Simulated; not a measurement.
## A convergence test on BN (honeycomb monolayer): k mesh of the density

How far can the k mesh of the density be lowered for the gap of BN (honeycomb monolayer)?

Main program and level: unnamed code; DFT, PBE, plane waves, PAW.

### Step 1. Starting point

The cell holds 2 atoms: 1 B and 1 N. Cell: a = 2.512 Å, b = 2.512 Å, c = 24.600 Å, α = 90.0°, β = 90.0°, γ = 120.0°. Vacuum lies along c.

The structure was relaxed with PBE. The runs that relaxed it are not among those shown. The default PAW set here is soft_2. Its files were made with PBE. The Coulomb interaction is cut off across the vacuum.

### Step 2. k mesh of the density: 6×6×1

The input, input.yaml:

```yaml
crystal:
  lattice:
    - [2.5119784364, 0.0, 0.0]
    - [-1.2559892182, 2.1754371397, 0.0]
    - [0.0, 0.0, 24.6]
  atoms:
    - { symbol: B, position: [0.3333333333, 0.6666666667, 0.3333329751] }
    - { symbol: "N", position: [0.6666666667, 0.3333333333, 0.3333336915] }
  periodic: [true, true, false]
kpoints:
  mp_grid: { grid: [6, 6, 1] }
  band_path:
    path: [[0.0, 0.0, 0.0], [0.5, 0.0, 0.0], [0.3333333333, 0.3333333333, 0.0]]
    npoints: 1
hamiltonian:
  xc: pbe
scf:
  occupations: { method: fixed }
  n_extra_bands: 4
output:
  eigenvalues: true
  forces: true
  stress: true
  write_density: true
  write_potential: true
  elf: true
  volumetric_format: npy
```

Launch:

```bash
dft run input.yaml --threads 3 --pin off --max-ram 64512MiB --backend cuda --events-out ev --progress --plain --runs-dir out --devices 1 --max-vram 24GiB  # rebuilt from the run's record
```

Numbers of over 12 decimals in the logs are rounded to 6 here.

The log of the run:

```text
Warning: the atoms were moved onto the symmetric positions of the space group found under crystal.symmetry.tolerance 1.0e-5 (fractional; no operation is sought that the atoms, as they stand in a round, miss by more than twice it, and no atom is moved by as much as it), and the run uses the moved positions. Before a round's move an operation carried an atom to 1.76e-5 Å from where it should land, the largest such dist [...]
scf.n_extra_bands = 4 over 4 filled bands (N_el = 8.0): the run solves 8 bands
GPUs: using 1 of 1 available (devices: 1).
Engine: dft, x86_64-unknown-linux-gnu
Pseudopotentials: kind: paw
Pseudopotential: B, paw, valence charge 3, recommended cutoff 420 eV (normal), B.paw
Pseudopotential: N, paw, valence charge 5, recommended cutoff 420 eV (normal), N.paw
Functional definition: PBE
  parameter kappa = 0.804
  parameter beta = 0.066725
  exchange = pbe_x(kappa = kappa, mu = beta*pi^2/3)
  correlation = pbe_c(beta = beta)
device memory: the entry about to start is reckoned to put 1.6 GiB on a device that reports 68.5 GiB free (of which the cap on the GPU budget leaves the run 24.0 GiB)
GPU FFT provider: cuFFT
GPU libraries: cuBLAS 13.8.2, cuFFT 12.4.0, cuSOLVER 12.3.4
Crystal: 2 atoms, lattice volume = 134.430 Å³
Basis set: ecut = 420 eV, 2657 PW (Γ), exchange–correlation on 36×36×360 points (8 copies of the dense FFT grid, shifted against one another)
Bands: 8, of which v1, the nominal top of the filled ones, is band 4 counted from 1 (3 counted from 0)
Symmetry: 12 space group operations
Space group: P-6m2 (ITA 187), of the structure as read, at distance tolerance 5.1e-5 Å
k-points: 7 of 36 (time reversal used)
Non-local potential: B, projectors of the file, l = 0: 2, l = 1: 2, l = 2: 1
Non-local potential: N, projectors of the file, l = 0: 2, l = 1: 2, l = 2: 1
PAW form: soft (Blöchl's): semilocal exchange-correlation on the pseudo side does not see the compensation charge
PAW one-centre angular grid: B, 110 points (default); XC on 64 Gauss nodes
PAW one-centre angular grid: N, 110 points (default); XC on 64 Gauss nodes
Initial density: superposition of atomic densities (neutral atoms: chi_scale 0, normalization atom), corrected by the library's trained network
Initial wavefunctions: pseudopotential atomic-orbital guess
GPU buffer pool allocated for 58320 grid points (all kernels)
GPU transforms: local potential and band sums: pruned to the plane-wave sphere, on 18×18×180
Functional: x = pbe(κ = 0.804, μ = 0.219515), c = pbe(β = 0.066725)
SCF iter   1: F=—  HF=-542.425842 eV  |F-HF|=—  |Δ(HF+E_count)|=         —  Δρ=1.66e-3  dr2=1.62e-3  ethr=1.77e-3  ⟨swp⟩=6.0  Hψ=397  notcnv=0  defer=14
preconditioner: auto → none  [insulator: Δε(μ)=4.569 eV  Ē_g=15.764 eV  n_scr=12 (ndim 8)  ℏωp=9.1 eV  f_vac=0.822  ε∞_Penn≈1.3]
SCF iter   2: F=—  HF=-542.426741 eV  |F-HF|=—  |Δ(HF+E_count)|=   8.99e-4  Δρ=7.43e-4  dr2=3.34e-4  ethr=2.03e-5  ⟨swp⟩=4.3  Hψ=185  notcnv=0  defer=14
SCF iter   3: F=—  HF=-542.426996 eV  |F-HF|=—  |Δ(HF+E_count)|=   2.55e-4  Δρ=3.24e-4  dr2=8.66e-5  ethr=4.18e-6  ⟨swp⟩=3.3  Hψ=109  notcnv=0  defer=14
SCF iter   4: F=—  HF=-542.427045 eV  |F-HF|=—  |Δ(HF+E_count)|=   4.99e-5  Δρ=2.91e-5  dr2=9.70e-7  ethr=1.08e-6  ⟨swp⟩=2.7  Hψ=106  notcnv=0  defer=14
SCF iter   5: F=—  HF=-542.427046 eV  |F-HF|=—  |Δ(HF+E_count)|=   8.17e-7  Δρ=1.59e-5  dr2=2.29e-7  ethr=1.21e-8  ⟨swp⟩=3.0  Hψ=113  notcnv=0  defer=14
iter 6 met the thresholds in force, and the SCF goes on: an eigenvalue changes by 34.79 meV, over its tolerance of 10.00 meV (output.eigenvalues, Limitations)
SCF iter   6: F=-542.427046 eV  HF=-542.427046 eV  |F-HF|=5.84e-8  |Δ(HF+E_count)|=   1.08e-7  Δρ=4.84e-6  dr2=1.79e-8  ethr=1.25e-9  ⟨swp⟩=19.7  Hψ=644  notcnv=0
SCF iter   7: F=-542.427046 eV  HF=-542.427046 eV  |F-HF|=2.50e-10  |Δ(HF+E_count)|=   6.32e-8  Δρ=9.05e-7  dr2=5.64e-10  ethr=2.24e-10  ⟨swp⟩=12.4  Hψ=487  notcnv=0
SCF 1 converged in 7 iterations: F = -542.427046 eV  dr2 = 5.64e-10
[...]
device memory: the entry about to start is reckoned to put 0.9 GiB on a device that reports 71.3 GiB free (of which the cap on the GPU budget leaves the run 24.0 GiB)
NSCF: frozen V_eff on 3 k-points
WARN: The output density's exchange-correlation potential varies sharply where the density is thin. Do not read a vacuum level from v_tot or v_xc, or from such a field of the output density. On a cell that repeats whose density bears no net charge and no dipole along the vacuum's axis use v_es (v_loc + v_h of the components); under efield.dipole_correction with no amplitude use v_es + v_field, which holds any externa [...]
SCF converged after 7 iterations
an eigenvalue changed by more than its tolerance at an iteration that met the thresholds in force, so the SCF went on 1 time: the last check found none over its tolerance
Free energy (F): -542.427046 eV
Harris-Foulkes:  -542.427046 eV  (|F-HF|=2.50e-10)
Internal energy: -542.427046 eV  (E = F + TS)
E sigma→0 (E₀):  -542.427046 eV
Fermi energy:    -5.820663 eV
--- Per-component energies (eV) ---
  E_band       = -103.469906
  E_kinetic    = 182.765771
  E_local      = -6191.451651  (includes V_loc(G=0)·N_el)
  E_nonlocal   = 57.701824
  E_hartree    = 2992.194754
  E_xc         = -91.994982
  E_vxc        = -114.100809  (∫ρ·V_xc dr)
  E_paw        = -206.757264  (= ΣΔE_a)
  E_vpaw       = -22.774438  (= ΣTr[D̂ρ^β])
  E_aug_tail   = 0.000100  (compensation charges beyond the density's cutoff)
  E_ewald      = 2715.114402
  E_smearing   = -0.000000  (= −TS)
  E_closure    = -0.000000  (closes the sum)
  Σ components = -542.427046   (vs F -542.427046, Δ=0.00e0)
--- Forces (eV/Å), atoms counted from 1 ---
  atom   1  B      0.00000000    -0.00000000     0.00000000
  atom   2  N      0.00000000     0.00000000     0.00000000
  max |Σ_I F_I| component: 2.68e-16 eV/Å
--- 2D stress c σ (N/m, compression-positive) ---
       -0.001547       0.000000       0.000000
        0.000000      -0.001547       0.000000
        0.000000       0.000000       0.000000
  P = ½ c Tr σ = -0.0015 N/m
--- Band table (eV; the first three rows and the last of 7) ---
  k-point 0: bands = ["-23.4330", "-11.0214", "-7.1717", "-7.1717", "-1.1277 (-1.1278°)", "-0.2380 (-0.2480°)", "0.4054", "0.6493"]
  k-point 1: bands = ["-22.9101", "-10.3165", "-9.1334", "-8.0509", "-0.2386 (-0.2387°)", "0.5972 (0.5899°)", "1.2884", "1.5006"]
  k-point 2: bands = ["-21.5066", "-12.6775", "-9.3968", "-8.3867", "1.1952", "2.2117 (2.2117°)", "3.4574", "3.8601"]
  k-point 6: bands = ["-19.8049", "-13.6802", "-12.9752", "-5.8207", "-1.1550", "6.5311", "7.4593", "8.7544"]
  ° read free of the cell's end (the report's vacuum.weakly_bound_levels)
```

Wall time 2.6 s (1 × NVIDIA H100 80GB HBM3 (shared by 3 runs) with 3 threads of AMD EPYC 7R13 (Zen 3), shared host); peak memory 0.96 GiB; 3.3 s of CPU time.

Reading the cycles: dr2 is the Hartree energy of the density residual (eV), the measure of convergence; HF is the Harris–Foulkes estimate of the energy, which meets the free energy F at convergence.

This step gave:

- gap: 4.666 eV
- valence top at: K
- conduction bottom at: K
- least direct gap: 4.666 eV

The gap is direct, at (0.333, 0.333, 0.000).

### Step 3. k mesh of the density: 12×12×1 (the default)

input.yaml, the sections that differ from step 2:

```yaml
kpoints:
  mp_grid: { grid: [12, 12, 1] }
  band_path:
    path:
      - [0, 0, 0]
      - [0.5, 0, 0]
      - [0.3333333333333, 0.3333333333333, 0]
      - [0, 0, 0]
    npoints: 10
scf:
  occupations: { method: fermi_dirac, width: 0.02 }
  n_extra_bands: 4
# crystal, hamiltonian, output: as in step 2
```

The log of the run:

```text
[...]
GPUs: using 1 of 1 available (devices: 1).
[...]
GPU FFT provider: cuFFT
GPU libraries: cuBLAS 13.8.2, cuFFT 12.4.0, cuSOLVER 12.3.4
Crystal: 2 atoms, lattice volume = 134.430 Å³
Basis set: ecut = 420 eV, 2657 PW (Γ), exchange–correlation on 36×36×360 points (8 copies of the dense FFT grid, shifted against one another)
[...]
E sigma→0 (E₀):  -542.427342 eV
Fermi energy:    -3.488795 eV
[...]
--- 2D stress c σ (N/m, compression-positive) ---
        0.010668      -0.000000       0.000000
        0.000000       0.010668       0.000000
        0.000000       0.000000       0.000000
  P = ½ c Tr σ = 0.0107 N/m
--- Band table (eV; the first three rows and the last of 19) ---
[...]
° read free of the cell's end (the report's vacuum.weakly_bound_levels)
[key lines of the parts left out:]
SCF converged after 7 iterations
Free energy (F): -542.427342 eV
```

The job ended after 4.1 s (1 × NVIDIA H100 80GB HBM3 (shared by 3 runs) with 3 threads; peak memory 0.96 GiB).

This step gave:

```yaml
gap: 4.665 eV
valence_top_at: K
conduction_bottom_at: K
least_direct_gap: 4.665 eV
```

The gap is 4.665 eV, as in the run before at this level.

### Step 4. k mesh of the density: 18×18×1

input.yaml, the sections that differ from step 3:

```yaml
kpoints:
  mp_grid: { grid: [18, 18, 1] }
  band_path:
    path: [[0.0, 0.0, 0.0], [0.5, 0.0, 0.0], [0.3333333333, 0.3333333333, 0.0]]
    npoints: 1
scf:
  occupations: { method: fixed }
  n_extra_bands: 4
output:
  eigenvalues: true
  forces: true
  stress: true
# crystal, hamiltonian: as in step 3
```

The log of the run:

```text
[...]
GPUs: using 1 of 1 available (devices: 1).
[...]
GPU FFT provider: cuFFT
GPU libraries: cuBLAS 13.8.2, cuFFT 12.4.0, cuSOLVER 12.3.4
Crystal: 2 atoms, lattice volume = 134.430 Å³
Basis set: ecut = 420 eV, 2657 PW (Γ), exchange–correlation on 36×36×360 points (8 copies of the dense FFT grid, shifted against one another)
[...]
E sigma→0 (E₀):  -542.427369 eV
Fermi energy:    -5.820243 eV
[...]
--- 2D stress c σ (N/m, compression-positive) ---
        0.011189       0.000000       0.000000
       -0.000000       0.011189       0.000000
        0.000000       0.000000       0.000000
  P = ½ c Tr σ = 0.0112 N/m
--- Band table (eV; the first three rows and the last of 37) ---
[...]
° read free of the cell's end (the report's vacuum.weakly_bound_levels)
[key lines of the parts left out:]
SCF converged after 7 iterations
Free energy (F): -542.427369 eV
```

Wall time 3.1 s (1 × NVIDIA H100 80GB HBM3 (shared by 3 runs) with 3 threads); peak memory 0.94 GiB; 3.8 s of CPU time.

This step gave:

```
gap                  : 4.665 eV
valence top at       : K
conduction bottom at : K
least direct gap     : 4.665 eV
```

The gap is 4.665 eV, as in the run before at this level.

### Step 5. The series

Differences are against the last row; a negative gap means that bands overlap, and a run with a band path holds that path's time. Times are wall times on 1 × NVIDIA H100 80GB HBM3 (shared by 3 runs) with 3 threads of AMD EPYC 7R13 (Zen 3), shared host, good to a factor of about two.

| k mesh of the density | gap (eV) | direct gap (eV) | gap error (eV) | energy error (meV/atom) | irreducible k | time |
| --- | --- | --- | --- | --- | --- | --- |
| 6×6×1 | 4.666 | 4.666 | +0.0003 | +0.2 | 7 | 2.6 s |
| 12×12×1 | 4.665 | 4.665 | +0.000 | +0.0 | 19 | 4.1 s |
| 18×18×1 | 4.665 | 4.665 | +0.000 | +0.0 | 37 | 3.1 s |

### Step 6. Outcome

| Quantity | Value |
| --- | --- |
| 6×6×1 | 4.666 eV |
| 12×12×1 | 4.665 eV |
| 18×18×1 | 4.665 eV |

**Reading.** The gap holds to 0.02 eV from 6×6×1 on, the cheapest setting tried. At 6×6×1 the gap is off by +0.0003 eV and the energy by +0 meV/atom. The gap is read over the mesh and added points near the edges, so meshes differ mainly through the density and, for a hybrid, the exchange operator.

[Paths, hosts, dates, memory and timing lines, banners, echoed tables and standing remarks are left out of the program output.]

[Logs are printed without paths, hosts, clocks, repeated set-up lines and the standing remarks that a program may print on its own settings, such as how far it seeks lower states.]

[Runs of the session that timed out or met a known fault of the program may be left out.]

[Cells called generated may have been cut or substituted from an entry of the Crystallography Open Database or the Materials Project.]

[Hosts, paths, dates, database ids (printed as entryN), source tags and the programs' standing remarks are cut or masked in the printed files.]
